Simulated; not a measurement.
# I(V) of Ag(100) / 5 layers LiF / Ag(100)

Wanted: I(V), the biased transmission and the potential profile of Ag(100) / 5 layers LiF / Ag(100).

Method: plane-wave DFT, PBE+D3(BJ), PAW files; relaxation of a short slab with its lowest layers held; PAW set soft_1, in the first sound run; inputs show where later runs differ.

### Step 1. The starting structure

The cell holds 18 atoms: 8 Ag, 5 F and 5 Li. Cell: a = 2.889 Å, b = 2.889 Å, c = 40.992 Å, α = 90.0°, β = 90.0°, γ = 90.0°. It derives from LiF and Ag. Vacuum lies along c.

### Step 2. Relaxation of a short slab

The distances at the junction aren't known in advance. A short slab of four layers a side finds them cheaply; its lowest layers are held. D3(BJ) dispersion is added in case the barrier binds weakly; it also acts between the metal's atoms, where it tends to overbind.

File input.yaml:

```yaml
crystal:
  lattice:
    - [2.8893797293, 0.0, 0.0]
    - [0.0, 2.8893797293, 0.0]
    - [0.0, 0.0, 40.9919737947]
  atoms:
    - { symbol: Ag, position: [0.5, 0.5, 0.146370117] }
    - { symbol: Ag, position: [0.0, 0.0, 0.1962115813] }
    - { symbol: Ag, position: [0.5, 0.5, 0.2460530457] }
    - { symbol: Ag, position: [0.0, 0.0, 0.29589451] }
    - { symbol: F, position: [0.0, 0.0, 0.3666400665] }
    - { symbol: Li, position: [0.5, 0.5, 0.3666400665] }
    - { symbol: F, position: [0.5, 0.5, 0.4150237686] }
    - { symbol: Li, position: [0.0, 0.0, 0.4150237686] }
    - { symbol: F, position: [0.0, 0.0, 0.4634074708] }
    - { symbol: Li, position: [0.5, 0.5, 0.4634074708] }
    - { symbol: F, position: [0.5, 0.5, 0.5117911729] }
    - { symbol: Li, position: [0.0, 0.0, 0.5117911729] }
    - { symbol: F, position: [0.0, 0.0, 0.560174875] }
    - { symbol: Li, position: [0.5, 0.5, 0.560174875] }
    - { symbol: Ag, position: [0.0, 0.0, 0.6309204315] }
    - { symbol: Ag, position: [0.5, 0.5, 0.6807618958] }
    - { symbol: Ag, position: [0.0, 0.0, 0.7306033602] }
    - { symbol: Ag, position: [0.5, 0.5, 0.7804448245] }
kpoints:
  mp_grid: { grid: [9, 9, 1] }
hamiltonian:
  xc: pbe
  dispersion: d3bj
  pseudopotentials: { kind: paw, paw: { folder: soft_1 } }
scf:
  occupations: { method: fermi_dirac, width: 0.1 }
relax:
  f_tol: 0.03
  max_steps: 80
  constraints: [{ sites: [0, 1] }]
output:
  write_potential: true
  write_density: true
  volumetric_format: npy
```

Command:

```sh
dft run input.yaml --threads 4 --pin off --max-ram 15360MiB --backend cpu --events-out ev --progress --plain --runs-dir out
```

Numbers of over 12 decimals in the logs are rounded to 6 here.

What it wrote:

```text
Warning: crystal.symmetry: narrowed to the stabiliser of the relax constraints — unitary ops 16 → 8; lowered at sites 0, 1, 16, 17 (the operations that carried what is held of a site onto what its image site leaves free; the constrained walk keeps no symmetry that its constraints do not admit)
Engine: dft, x86_64-unknown-linux-gnu
Pseudopotentials: kind: paw
Pseudopotential: Ag, paw, valence charge 19, recommended cutoff 420 eV (normal), soft_1/Ag.paw
Pseudopotential: F, paw, valence charge 7, recommended cutoff 420 eV (normal), soft_1/F.paw
Pseudopotential: Li, paw, valence charge 3, recommended cutoff 420 eV (normal), soft_1/Li.paw
Functional definition: PBE
  parameter kappa = 0.804
  parameter beta = 0.066725
  exchange = pbe_x(kappa = kappa, mu = beta*pi^2/3)
  correlation = pbe_c(beta = beta)
Crystal: 18 atoms, lattice volume = 342.222 Å³
Basis set: ecut = 420 eV, 6637 PW (Γ), exchange–correlation on 40×40×576 points (8 copies of the dense FFT grid, shifted against one another)
Bands: 122, of which v1, the nominal top of the filled ones, is band 101 counted from 1 (100 counted from 0)
Symmetry: 8 space group operations
k-points: 15 of 81
Non-local potential: Ag, projectors of the file, l = 0: 3, l = 1: 2, l = 2: 2, l = 3: 1
Non-local potential: F, projectors of the file, l = 0: 2, l = 1: 2, l = 2: 1
Non-local potential: Li, projectors of the file, l = 0: 3, l = 1: 2, l = 2: 1
PAW form: soft (Blöchl's): semilocal exchange-correlation on the pseudo side does not see the compensation charge
PAW one-centre angular grid: Ag, 590 points (default); XC on 64 Gauss nodes
PAW one-centre angular grid: F, 110 points (default); XC on 64 Gauss nodes
PAW one-centre angular grid: Li, 110 points (default); XC on 96 Gauss nodes
Initial density: superposition of atomic densities (neutral atoms: chi_scale 0, normalization atom)
Initial wavefunctions: pseudopotential atomic-orbital guess
Functional: x = pbe(κ = 0.804, μ = 0.219515), c = pbe(β = 0.066725)
SCF iter   1: F=—  HF=-65815.228314 eV  |F-HF|=—  |Δ(HF+E_count)|=         —  Δρ=7.21e-2  dr2=3.87e1  ethr=3.10e-3  ⟨swp⟩=8.1  Hψ=7746  notcnv=0  defer=37
preconditioner: auto → LDOS  [metal: Δε(μ)=0.047 eV  Ē_g=9.910 eV  σ=0.100 eV  W_gap=0.12  n_scr=100 (ndim 8)  ℏωp=21.8 eV  f_vac=0.296  D(μ)=3.31/eV (n_scr^D=16)  β→1.0]
SCF iter   2: F=—  HF=-65814.499019 eV  |F-HF|=—  |Δ(HF+E_count)|=   7.29e-1  Δρ=8.06e-2  dr2=1.74e1  ethr=3.10e-3  ⟨swp⟩=3.1  Hψ=4740  notcnv=0  defer=143
SCF iter   3: F=—  HF=-65809.376755 eV  |F-HF|=—  |Δ(HF+E_count)|=    5.12e0  Δρ=1.12e-2  dr2=6.03e-1  ethr=3.10e-3  ⟨swp⟩=2.7  Hψ=3981  notcnv=0  defer=159
SCF iter   4: F=—  HF=-65809.311703 eV  |F-HF|=—  |Δ(HF+E_count)|=   6.51e-2  Δρ=1.00e-2  dr2=2.70e-1  ethr=2.99e-4  ⟨swp⟩=2.1  Hψ=3207  notcnv=0  defer=177
SCF iter   5: F=—  HF=-65809.240294 eV  |F-HF|=—  |Δ(HF+E_count)|=   7.14e-2  Δρ=1.45e-3  dr2=2.15e-2  ethr=1.34e-4  ⟨swp⟩=2.1  Hψ=2920  notcnv=0  defer=163
SCF iter   6: F=—  HF=-65809.238002 eV  |F-HF|=—  |Δ(HF+E_count)|=   2.29e-3  Δρ=7.48e-4  dr2=2.61e-3  ethr=1.06e-5  ⟨swp⟩=2.1  Hψ=2807  notcnv=0  defer=159
SCF iter   7: F=—  HF=-65809.238639 eV  |F-HF|=—  |Δ(HF+E_count)|=   6.37e-4  Δρ=4.50e-4  dr2=7.80e-4  ethr=1.29e-6  ⟨swp⟩=2.0  Hψ=2682  notcnv=0  defer=159
SCF iter   8: F=—  HF=-65809.238642 eV  |F-HF|=—  |Δ(HF+E_count)|=   2.62e-6  Δρ=1.85e-4  dr2=2.50e-4  ethr=3.86e-7  ⟨swp⟩=2.0  Hψ=2947  notcnv=0  defer=161
SCF iter   9: F=—  HF=-65809.238624 eV  |F-HF|=—  |Δ(HF+E_count)|=   1.82e-5  Δρ=4.90e-5  dr2=4.38e-5  ethr=1.24e-7  ⟨swp⟩=2.0  Hψ=2478  notcnv=0  defer=161
SCF iter  10: F=-65809.238621 eV  HF=-65809.238624 eV  |F-HF|=3.63e-6  |Δ(HF+E_count)|=   4.93e-7  Δρ=4.20e-5  dr2=5.31e-6  ethr=1.11e-8  ⟨swp⟩=11.2  Hψ=15644  notcnv=0
SCF 1 converged in 10 iterations: F = -65809.238621 eV  dr2 = 5.31e-6
  greatest PAW one-centre occupation: 1.001 electrons in one spin orbital (limit 2), on the Ag atom at site 16 (counted from 0), in its partial waves of l = 0
relax step   1: F+E_penalty+E_count = -65809.23862060 eV  Δ(F+E_penalty+E_count) = +0.000e0 eV  max|allowed force component| = 1.958e-1 eV/Å  Δτ_max = 0.0000 Å  (10 SCF iters, dr2 threshold 2.25e-5 eV, accepted)
Initial density: handed on by an earlier stage of this run
Initial wavefunctions: those handed on with the density
iter 1 solved again at ethr=1.09e-4 eV; its pass at ethr=3.10e-3 eV (dr2=2.21e-1 eV) is discarded
SCF iter   1: F=—  HF=-65809.310794 eV  |F-HF|=—  |Δ(HF+E_count)|=         —  Δρ=5.95e-3  dr2=2.32e-1  ethr=1.09e-4  ⟨swp⟩=1.7  Hψ=6883  notcnv=0  defer=119
preconditioner: auto → LDOS  [metal: Δε(μ)=0.043 eV  Ē_g=11.801 eV  σ=0.100 eV  W_gap=0.11  n_scr=100 (ndim 8)  ℏωp=22.7 eV  f_vac=0.305  D(μ)=2.16/eV (n_scr^D=12)  β→1.0]
SCF iter   2: F=—  HF=-65809.295080 eV  |F-HF|=—  |Δ(HF+E_count)|=   1.57e-2  Δρ=5.46e-3  dr2=1.75e-1  ethr=1.09e-4  ⟨swp⟩=2.2  Hψ=3227  notcnv=0  defer=119
SCF iter   3: F=—  HF=-65809.257579 eV  |F-HF|=—  |Δ(HF+E_count)|=   3.75e-2  Δρ=1.42e-3  dr2=9.13e-3  ethr=8.67e-5  ⟨swp⟩=2.0  Hψ=3134  notcnv=0  defer=135
SCF iter   4: F=—  HF=-65809.256201 eV  |F-HF|=—  |Δ(HF+E_count)|=   1.38e-3  Δρ=6.03e-4  dr2=1.67e-3  ethr=4.52e-6  ⟨swp⟩=2.8  Hψ=3241  notcnv=0  defer=135
SCF iter   5: F=—  HF=-65809.255868 eV  |F-HF|=—  |Δ(HF+E_count)|=   3.33e-4  Δρ=1.94e-4  dr2=3.34e-4  ethr=8.26e-7  ⟨swp⟩=2.0  Hψ=2474  notcnv=0  defer=135
SCF iter   6: F=—  HF=-65809.255845 eV  |F-HF|=—  |Δ(HF+E_count)|=   2.28e-5  Δρ=6.46e-5  dr2=2.76e-5  ethr=1.66e-7  ⟨swp⟩=2.0  Hψ=2438  notcnv=0  defer=135
SCF iter   7: F=-65809.255842 eV  HF=-65809.255842 eV  |F-HF|=4.08e-7  |Δ(HF+E_count)|=   2.75e-6  Δρ=1.23e-5  dr2=1.09e-6  ethr=1.19e-9  ⟨swp⟩=9.4  Hψ=14516  notcnv=0
SCF 2 converged in 7 iterations: F = -65809.255842 eV  dr2 = 1.09e-6
  greatest PAW one-centre occupation: 1.001 electrons in one spin orbital (limit 2), on the Ag atom at site 15 (counted from 0), in its partial waves of l = 0
relax step   2: F+E_penalty+E_count = -65809.25584205 eV  Δ(F+E_penalty+E_count) = -1.722e-2 eV  max|allowed force component| = 7.291e-2 eV/Å  Δτ_max = 0.1988 Å  (7 SCF iters, dr2 threshold 2.40e-6 eV, accepted)
SCF iter   1: F=—  HF=-65809.271983 eV  |F-HF|=—  |Δ(HF+E_count)|=         —  Δρ=2.41e-3  dr2=3.28e-2  ethr=2.00e-4  ⟨swp⟩=4.3  Hψ=4042  notcnv=0  defer=161
preconditioner: auto → LDOS  [metal: Δε(μ)=0.063 eV  Ē_g=11.879 eV  σ=0.100 eV  W_gap=0.15  n_scr=100 (ndim 8)  ℏωp=22.7 eV  f_vac=0.306  D(μ)=2.19/eV (n_scr^D=14)  β→1.0]
SCF iter   2: F=—  HF=-65809.268890 eV  |F-HF|=—  |Δ(HF+E_count)|=   3.09e-3  Δρ=1.95e-3  dr2=1.91e-2  ethr=1.62e-5  ⟨swp⟩=2.0  Hψ=3465  notcnv=0  defer=157
SCF iter   3: F=—  HF=-65809.264257 eV  |F-HF|=—  |Δ(HF+E_count)|=   4.63e-3  Δρ=6.70e-4  dr2=1.61e-3  ethr=9.43e-6  ⟨swp⟩=2.0  Hψ=2903  notcnv=0  defer=157
SCF iter   4: F=—  HF=-65809.263893 eV  |F-HF|=—  |Δ(HF+E_count)|=   3.64e-4  Δρ=1.93e-4  dr2=1.38e-4  ethr=7.95e-7  ⟨swp⟩=2.0  Hψ=2891  notcnv=0  defer=157
SCF iter   5: F=—  HF=-65809.263882 eV  |F-HF|=—  |Δ(HF+E_count)|=   1.04e-5  Δρ=3.85e-5  dr2=1.86e-5  ethr=6.81e-8  ⟨swp⟩=2.3  Hψ=2876  notcnv=0  defer=157
SCF iter   6: F=—  HF=-65809.262799 eV  |F-HF|=—  |Δ(HF+E_count)|=   1.08e-3  Δρ=2.23e-5  dr2=3.93e-6  ethr=9.20e-9  ⟨swp⟩=2.0  Hψ=2718  notcnv=0  defer=157
SCF iter   7: F=—  HF=-65809.262799 eV  |F-HF|=—  |Δ(HF+E_count)|=   1.38e-7  Δρ=7.19e-6  dr2=4.09e-7  ethr=1.94e-9  ⟨swp⟩=2.0  Hψ=2542  notcnv=0  defer=157
SCF iter   8: F=-65809.262799 eV  HF=-65809.262799 eV  |F-HF|=2.33e-8  |Δ(HF+E_count)|=   8.89e-8  Δρ=3.36e-6  dr2=4.38e-8  ethr=4.95e-11  ⟨swp⟩=9.5  Hψ=11856  notcnv=0
SCF 3 converged in 8 iterations: F = -65809.262799 eV  dr2 = 4.38e-8
relax step   3: F+E_penalty+E_count = -65809.26279859 eV  Δ(F+E_penalty+E_count) = -6.957e-3 eV  max|allowed force component| = 3.079e-2 eV/Å  Δτ_max = 0.0606 Å  (8 SCF iters, accepted)
[...]
relax step   4: F+E_penalty+E_count = -65809.26659493 eV  Δ(F+E_penalty+E_count) = -3.796e-3 eV  max|allowed force component| = 2.197e-2 eV/Å  Δτ_max = 0.1004 Å  (9 SCF iters, accepted)
[...]
relax step   5: F+E_penalty+E_count = -65809.26840492 eV  Δ(F+E_penalty+E_count) = -1.810e-3 eV  max|allowed force component| = 2.663e-2 eV/Å  Δτ_max = 0.0851 Å  (9 SCF iters, accepted)
SCF iter   1: F=—  HF=-65809.273225 eV  |F-HF|=—  |Δ(HF+E_count)|=         —  Δρ=1.53e-3  dr2=1.43e-2  ethr=6.82e-5  ⟨swp⟩=4.1  Hψ=3890  notcnv=0  defer=144
preconditioner: auto → LDOS  [metal: Δε(μ)=0.057 eV  Ē_g=11.921 eV  σ=0.100 eV  W_gap=0.14  n_scr=100 (ndim 8)  ℏωp=22.7 eV  f_vac=0.310  D(μ)=2.27/eV (n_scr^D=14)  β→1.0]
SCF iter   2: F=—  HF=-65809.271887 eV  |F-HF|=—  |Δ(HF+E_count)|=   1.34e-3  Δρ=1.22e-3  dr2=8.07e-3  ethr=7.10e-6  ⟨swp⟩=2.1  Hψ=3410  notcnv=0  defer=150
SCF iter   3: F=—  HF=-65809.270029 eV  |F-HF|=—  |Δ(HF+E_count)|=   1.86e-3  Δρ=4.22e-4  dr2=6.99e-4  ethr=3.99e-6  ⟨swp⟩=2.0  Hψ=2922  notcnv=0  defer=150
SCF iter   4: F=—  HF=-65809.269896 eV  |F-HF|=—  |Δ(HF+E_count)|=   1.34e-4  Δρ=1.24e-4  dr2=7.71e-5  ethr=3.46e-7  ⟨swp⟩=2.5  Hψ=3176  notcnv=0  defer=150
SCF iter   5: F=—  HF=-65809.269007 eV  |F-HF|=—  |Δ(HF+E_count)|=   8.88e-4  Δρ=3.42e-5  dr2=1.56e-5  ethr=3.82e-8  ⟨swp⟩=2.3  Hψ=3156  notcnv=0  defer=150
SCF iter   6: F=—  HF=-65809.269007 eV  |F-HF|=—  |Δ(HF+E_count)|=   5.66e-7  Δρ=1.15e-5  dr2=1.38e-6  ethr=7.70e-9  ⟨swp⟩=2.0  Hψ=2518  notcnv=0  defer=150
SCF iter   7: F=-65809.269007 eV  HF=-65809.269007 eV  |F-HF|=2.28e-8  |Δ(HF+E_count)|=   5.93e-8  Δρ=3.98e-6  dr2=8.47e-8  ethr=4.95e-11  ⟨swp⟩=8.0  Hψ=13043  notcnv=0
SCF 6 converged in 7 iterations: F = -65809.269007 eV  dr2 = 8.47e-8
  greatest PAW one-centre occupation: 1.001 electrons in one spin orbital (limit 2), on the Ag atom at site 2 (counted from 0), in its partial waves of l = 0
relax step   6: F+E_penalty+E_count = -65809.26900677 eV  Δ(F+E_penalty+E_count) = -6.019e-4 eV  max|allowed force component| = 1.219e-2 eV/Å  Δτ_max = 0.0337 Å  (7 SCF iters, accepted)
NSCF: frozen V_eff on 15 k-points
the band table was solved once a step of the walk had ended and its energy, with any forces and stress, was formed, with the checks that follow a solve (9480 applications of the Hamiltonian). They found nothing against the state; the energy, forces and stress were not computed again (output.eigenvalues in the input reference)
WARN: The output density's exchange-correlation potential varies sharply where the density is thin. Do not read a vacuum level from v_tot or v_xc, or from such a field of the output density. On a cell that repeats whose density bears no net charge and no dipole along the vacuum's axis use v_es (v_loc + v_h of the components); under efield.dipole_correction with no amplitude use v_es + v_field, which holds any externa [...]
SCF converged after 7 iterations
Free energy (F): -65809.269007 eV
Harris-Foulkes:  -65809.269007 eV  (|F-HF|=2.28e-8)
Internal energy: -65809.195906 eV  (E = F + TS)
E sigma→0 (E₀):  -65809.232456 eV
Entropy (-TS):   -0.073101 eV (-4.061 meV/atom)
Fermi energy:    6.737467 eV
--- Per-component energies (eV) ---
  E_band       = -4001.843155
  E_kinetic    = 4821.602780
  E_local      = -247771.949395  (includes V_loc(G=0)·N_el)
  E_nonlocal   = 593.529373
  E_hartree    = 122490.526184
  E_xc         = -1705.369564
  E_vxc        = -2165.788783  (∫ρ·V_xc dr)
  E_paw        = -32792.744341  (= ΣΔE_a)
  E_vpaw       = -4460.241836  (= ΣTr[D̂ρ^β])
  E_aug_tail   = 0.008076  (compensation charges beyond the density's cutoff)
  E_ewald      = 88560.692285
  E_disp       = -5.491305  (pairwise vdW)
  E_smearing   = -0.073101  (= −TS)
  E_closure    = -0.000000  (closes the sum)
  Σ components = -65809.269007   (vs F -65809.269007, Δ=0.00e0)
--- Forces (eV/Å), atoms counted from 1 ---
  atom   1  Ag     0.00000000     0.00000000     0.01203507
  atom   2  Ag    -0.00000000     0.00000000    -0.02137478
  atom   3  Ag     0.00000000     0.00000000     0.00377945
  atom   4  Ag     0.00000000    -0.00000000     0.00360551
  atom   5  F      0.00000000     0.00000000     0.00913915
  atom   6  Li     0.00000000    -0.00000000     0.01132954
  atom   7  F      0.00000000     0.00000000     0.00459449
  atom   8  Li    -0.00000000    -0.00000000    -0.00205298
  atom   9  F     -0.00000000     0.00000000    -0.00737766
  atom  10  Li     0.00000000    -0.00000000     0.00285995
  atom  11  F     -0.00000000     0.00000000    -0.01219262
  atom  12  Li     0.00000000     0.00000000     0.00613018
  atom  13  F     -0.00000000    -0.00000000    -0.00344034
  atom  14  Li    -0.00000000     0.00000000    -0.00695719
  atom  15  Ag    -0.00000000     0.00000000    -0.00427738
  atom  16  Ag    -0.00000000    -0.00000000    -0.00072239
  atom  17  Ag     0.00000000     0.00000000     0.00263662
  atom  18  Ag     0.00000000    -0.00000000     0.00219774
  max |Σ_I F_I| component: 8.76e-5 eV/Å
--- Band table (eV; the first three rows and the last of 15) ---
  k-point 0: bands = [... 97 lower, 3.7987, 3.7987, 3.7992, 3.7992, 4.2208, 4.2215, 6.6670, 6.6694, ... 17 higher]
  k-point 1: bands = [... 97 lower, 3.6572, 3.6580, 3.8289, 3.8293, 4.6522, 4.6527, 7.0082, 7.0105, ... 17 higher]
  k-point 2: bands = [... 97 lower, 3.6743, 3.6745, 3.7921, 3.7924, 5.3877, 5.3887, 7.8552, 7.8573, ... 17 higher]
  k-point 14: bands = [... 97 lower, 8.2346, 8.2357, 9.3764, 9.3775, 9.9663, 9.9682, 11.2446, 11.2470, ... 17 higher]
--- Relaxed structure (6 steps of the walk, 6 accepted, 0 SCFs on fresh bases) ---
  F+E_penalty+E_count = -65809.26900677 eV   max|allowed force component| = 1.219e-2 eV/Å
  atoms:
    - { symbol: Ag, position: [0.5, 0.5, 0.146370] }
    - { symbol: Ag, position: [0.0, 0.0, 0.196212] }
    - { symbol: Ag, position: [0.5, 0.5, 0.246314] }
    - { symbol: Ag, position: [-7.103978434941924e-19, 0.0, 0.295637] }
    - { symbol: F, position: [-1.3687659232273573e-17, 0, 0.361674] }
    - { symbol: Li, position: [0.5, 0.5, 0.361877] }
    - { symbol: F, position: [0.5, 0.5, 0.409981] }
    - { symbol: Li, position: [-1.3886192882349332e-17, 0.0, 0.409986] }
    - { symbol: F, position: [-1.4224862133419804e-17, 0, 0.458247] }
    - { symbol: Li, position: [0.5, 0.5, 0.458219] }
    - { symbol: F, position: [0.5, 0.5, 0.506477] }
    - { symbol: Li, position: [-1.4767247407389517e-17, 0.0, 0.506434] }
    - { symbol: F, position: [-1.5003411243768072e-17, 0.0, 0.554732] }
    - { symbol: Li, position: [0.5, 0.5, 0.554492] }
    - { symbol: Ag, position: [-2.791886284022979e-17, 0, 0.620792] }
    - { symbol: Ag, position: [0.5, 0.5, 0.670121] }
    - { symbol: Ag, position: [-2.850663680127099e-17, 0, 0.720261] }
    - { symbol: Ag, position: [0.5, 0.5, 0.769990] }
```

Wall time 68 s (4 threads of Intel Xeon Platinum 8488C (Sapphire Rapids), shared host); peak memory 1.4 GiB.

Relaxation path:

```tsv
step	energy less that of the first step (eV)	largest force component (eV/Å)
1	0.0000	0.1958
2	-0.0172	0.0729
3	-0.0242	0.0308
4	-0.0280	0.0220
5	-0.0298	0.0266
6	-0.0304	0.0122
```

The atoms that moved most (Å):

```tsv
atom	dx	dy	dz	length
Ag16	0.000	0.000	-0.436	0.436
Ag18	0.000	0.000	-0.429	0.429
Ag17	0.000	0.000	-0.424	0.424
Ag15	0.000	0.000	-0.415	0.415
Li14	0.000	0.000	-0.233	0.233
F13	0.000	0.000	-0.223	0.223
Li12	0.000	0.000	-0.220	0.220
F11	0.000	0.000	-0.218	0.218
```

Numbers from this step:

```
free energy             : -65809.2690 eV
energy at zero smearing : -65809.2325 eV
Fermi energy            : 6.737 eV
```

The largest force component on a free atom ends at 0.012 eV/Å, under the tolerance of 0.03, after 6 steps.

(Continued in part 2 of 2.)

[Logs are printed without paths, hosts, clocks, repeated set-up lines and the standing remarks that a program may print on its own settings, such as how far it seeks lower states.]

[Hosts, paths, dates, database ids (printed as entryN), source tags and the programs' standing remarks are cut or masked in the printed files.]
